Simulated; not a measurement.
## What other settings do to the phonons of (BeTe)2(CuCl)2 [001] superlattice, started as zinc blende

Aim: a phonon run on (BeTe)2(CuCl)2 [001] superlattice, started as zinc blende at the usual settings, then tests of other inputs against it.

Method: DFT LDA, scalar-relativistic, plane waves, PAW.

Report form: the programs' logs are mostly left out.

The structure was built from a prototype and need not be the compound's stable phase.

## Step 1: The starting structure

It takes space group Pmm2 (No. 25, orthorhombic). The conventional cell has a = 3.871 Å, b = 3.938 Å, c = 10.339 Å, α = 90.00°, β = 90.00°, γ = 90.00°. Nearest to Be lie 2 Cl at 2.25 Å and 2 Te at 2.34 Å. Be has 4 Te at 2.35 to 2.45 Å nearest. Nearest to Cl lie 4 Cu at 2.22 to 2.36 Å. Nearest to Cl lie 2 Be at 2.25 Å and 2 Cu at 2.35 Å. Nearest to Cu lie 2 Cl at 2.36 Å and 2 Te at 2.44 Å. Cu has 4 Cl at 2.22 to 2.35 Å nearest. Farther neighbours and most contacts between anions are not listed.

As a file:

```cif
data_structure
_symmetry_space_group_name_H-M 'Pmm2'
_symmetry_Int_Tables_number 25
_cell_length_a 3.8713
_cell_length_b 3.9375
_cell_length_c 10.3386
_cell_angle_alpha 90.000
_cell_angle_beta 90.000
_cell_angle_gamma 90.000
_cell_volume 157.60
loop_
_atom_site_label
_atom_site_type_symbol
_atom_site_symmetry_multiplicity
_atom_site_Wyckoff_symbol
_atom_site_fract_x
_atom_site_fract_y
_atom_site_fract_z
_atom_site_occupancy
Be1 Be 1 a 0.00000 0.00000 0.98101 1
Be2 Be 1 d 0.50000 0.50000 0.24855 1
Cl1 Cl 1 c 0.50000 0.00000 0.64761 1
Cl2 Cl 1 b 0.00000 0.50000 0.87501 1
Cu1 Cu 1 a 0.00000 0.00000 0.51665 1
Cu2 Cu 1 d 0.50000 0.50000 0.74645 1
Te1 Te 1 c 0.50000 0.00000 0.10813 1
Te2 Te 1 b 0.00000 0.50000 0.37660 1
```

## Step 2: Modes at Γ

The cell comes from relaxations at this level that are not shown. The zone centre is the only wavevector solved here; it holds the modes that light can see, as far as symmetry allows. No field response is asked, since the mesh shows no gap.

File input.yaml:

```yaml
crystal:
  lattice:
    - [2.7374255201, 2.7374255201, 0.0]
    - [-2.7842679642, 2.7842679642, 0.0]
    - [0.0, 0.0, 10.3385535665]
  atoms:
    - { symbol: Be, position: [0.0, 0.0, -0.0189889701] }
    - { symbol: Be, position: [0.5, 0.5, 0.2485454693] }
    - { symbol: Cl, position: [0.5, 0.0, 0.6476051841] }
    - { symbol: Cl, position: [1.0, 0.5, 0.8750092023] }
    - { symbol: Cu, position: [0.0, 0.0, 0.5166493212] }
    - { symbol: Cu, position: [0.5, 0.5, 0.7464496367] }
    - { symbol: Te, position: [0.5, 0.0, 0.1081335024] }
    - { symbol: Te, position: [1.0, 0.5, 0.3765966541] }
kpoints:
  mp_grid: { grid: [12, 12, 4] }
hamiltonian:
  xc: lda
scf:
  occupations: { method: methfessel_paxton, width: 0.2 }
output:
  eigenvalues: true
phonons:
  method: dfpt
```

The run is started by

```console
$ dft run input.yaml --threads 4 --pin off --max-ram 14336MiB --backend cpu --events-out ev --progress --plain --runs-dir out
```

Wall time 20 min (4 threads of Arm Neoverse V1, shared host); peak memory 5.7 GiB.

This step gave:

```yaml
volume_per_atom: 19.70 Å³
gap_on_the_k_mesh: 0 eV
sum_rule_residual_before_enforcement: 6.02e-5 eV/Å²
point_group: mm2
highest_optical_mode_at_the_zone_centre_no_lo_to_term: 535.2 cm⁻¹
lowest_optical_zone_centre_mode: -185.0 cm⁻¹
```

Patterns of degenerate modes are one choice out of their space. Modes at Γ, with each element's share of the kinetic energy (negative means imaginary):

```
mode  frequency (cm⁻¹)  symmetry  Be %  Cl %  Cu %  Te %
   1            -185.0        B2    82    18     0     0
   2               0.0  acoustic     4    15    27    54
   3               0.0  acoustic     4    15    27    54
   4               0.0  acoustic     4    15    27    54
   5              19.9        B1     0    12    87     1
   6              45.4        B2     0    19    63    18
   7              51.0        B1     2     2    59    37
   8              59.0        B2     4    12    20    64
   9              80.6        B1     6     1     4    90
  10              90.9        A1     1     4    76    20
  11             111.0        A1     2     7    31    60
  12             119.6        B2    17    63     1    19
  13             141.7        B1     0    81    14     5
  14             175.4        A1     1    22    41    36
  15             181.3        A1     0    57    23    21
  16             195.6        B1     0    90     9     1
  17             220.0        B2     0     0    62    38
  18             228.3        A1     1    93     3     4
  19             297.1        B2     0    72    27     0
  20             384.8        B2    93     0     0     7
  21             463.7        A1    94     1     0     5
  22             518.2        B1    94     0     0     6
  23             527.2        A1    98     1     0     2
  24             535.2        B1    94     0     0     6
```

Displacements in mode 1 (-185.0 cm⁻¹), the largest set to 1:
```
Be1  1.00 -1.00  0.00
Be2  0.02 -0.02  0.00
Cl3 -0.04  0.04  0.00
Cl4 -0.23  0.23  0.00
Cu5  0.00  0.00  0.00
Cu6  0.00  0.00  0.00
Te7  0.00  0.00  0.00
Te8  0.00  0.00  0.00
```

Displacements in mode 12 (119.6 cm⁻¹), the largest set to 1:
```
Be1  0.94 -0.94  0.00
Be2 -0.42  0.42  0.00
Cl3  0.06 -0.06  0.00
Cl4  1.00 -1.00  0.00
Cu5  0.00  0.00  0.00
Cu6 -0.09  0.09  0.00
Te7 -0.29  0.29  0.00
Te8  0.00  0.00  0.00
```

Before it was imposed, the acoustic sum rule was missed by 6.0e-5 eV/Å². Small misses are needed for a sound result but don't prove that mesh and cutoff are converged. The lowest optical mode is imaginary, 185.0i cm⁻¹, so the energy falls along it.

## Step 3: Test: a typed displacement of 0.3 Å

The change under test: a typed displacement of 0.3 Å. A short step drowns in force noise and a long one picks up anharmonic terms. Against the base run the input also has finite displacements, to which this key belongs, in place of linear response, in the unit cell and a cap on SCF iterations.

Changes to input.yaml since step 2:

```diff
@@ -20,2 +20,3 @@
   occupations: { method: methfessel_paxton, width: 0.2 }
+  max_iter: 70
 output:
@@ -23,2 +24,4 @@
 phonons:
-  method: dfpt
+  method: fd
+  supercell: [1, 1, 1]
+  amplitude: 0.3
```

It took 12 min on 4 threads; peak memory 1.6 GiB.

The run was cut off at the time limit after its SCF cycle had converged; no result of it is taken.

The program's message: “Warning: RAYON”

The fault put into the input: a displacement far too long.

## Step 4: Test: Fermi-Dirac smearing 0.25 eV

The change under test: Fermi-Dirac smearing 0.25 eV. Smearing changes how the states near the Fermi level or the gap screen a displacement. Against the base run the input also has a 2×2×1 q mesh.

input.yaml, the sections that differ from step 3:

```yaml
scf:
  occupations: { method: fermi_dirac, width: 0.25 }
phonons:
  method: dfpt
  qmesh: [2, 2, 1]
  temperatures: { t_max: 1000, t_step: 50 }
  qpath:
    path:
      - [[0.0, 0.0, 0.0], [0.5, 0.0, 0.0], [0.5, 0.5, 0.0], [0.0, 0.5, 0.0], [0.0, 0.0, 0.0], [0.0, 0.0, 0.5], [0.5, 0.0, 0.5], [0.5, 0.5, 0.5], [0.0, 0.5, 0.5], [0.0, 0.0, 0.5]]
      - [[0.5, 0.0, 0.0], [0.5, 0.0, 0.5]]
      - [[0.0, 0.5, 0.0], [0.0, 0.5, 0.5]]
      - [[0.5, 0.5, 0.0], [0.5, 0.5, 0.5]]
    npoints: 10
# crystal, kpoints, hamiltonian, output: as in step 3
```

Wall time 20 min (4 threads); peak memory 4.9 GiB.

The run was cut off at the time limit after its SCF cycle had converged; no result of it is taken.

The program's message: “Warning: RAYON”

## Step 5: What came out

| Item | Value |
| --- | --- |
| highest optical mode at the zone centre (no LO-TO term), base | 535 cm⁻¹ |
| lowest optical zone-centre mode, base | -185 cm⁻¹ |

In words: With a typed displacement of 0.3 Å the run was stopped at its time limit after 701 s, which says nothing on the setting. With Fermi-Dirac smearing 0.25 eV the run was stopped at its time limit after 1223 s, which says nothing on the setting. The base run itself has imaginary modes: it ran to its end, but the structure is not a minimum. With no gap, or one that is small against the smearing, the frequencies hang on the k mesh and the smearing, most of all near Kohn anomalies. A semilocal functional can close a gap that the real compound would have, so the metallic treatment may be an artefact of the level. Spin-orbit coupling is left out, which can matter for the heavy elements here. The starting cell was built on a prototype and not taken from a measurement, so the phase need not exist. These are harmonic frequencies at zero temperature: anharmonic shifts, linewidths and thermal expansion are left out.

[Logs are printed without paths, hosts, clocks, repeated set-up lines and the standing remarks that a program may print on its own settings, such as how far it seeks lower states.]

[Hosts, paths, dates, database ids (printed as entryN), source tags and the programs' standing remarks are cut or masked in the printed files.]
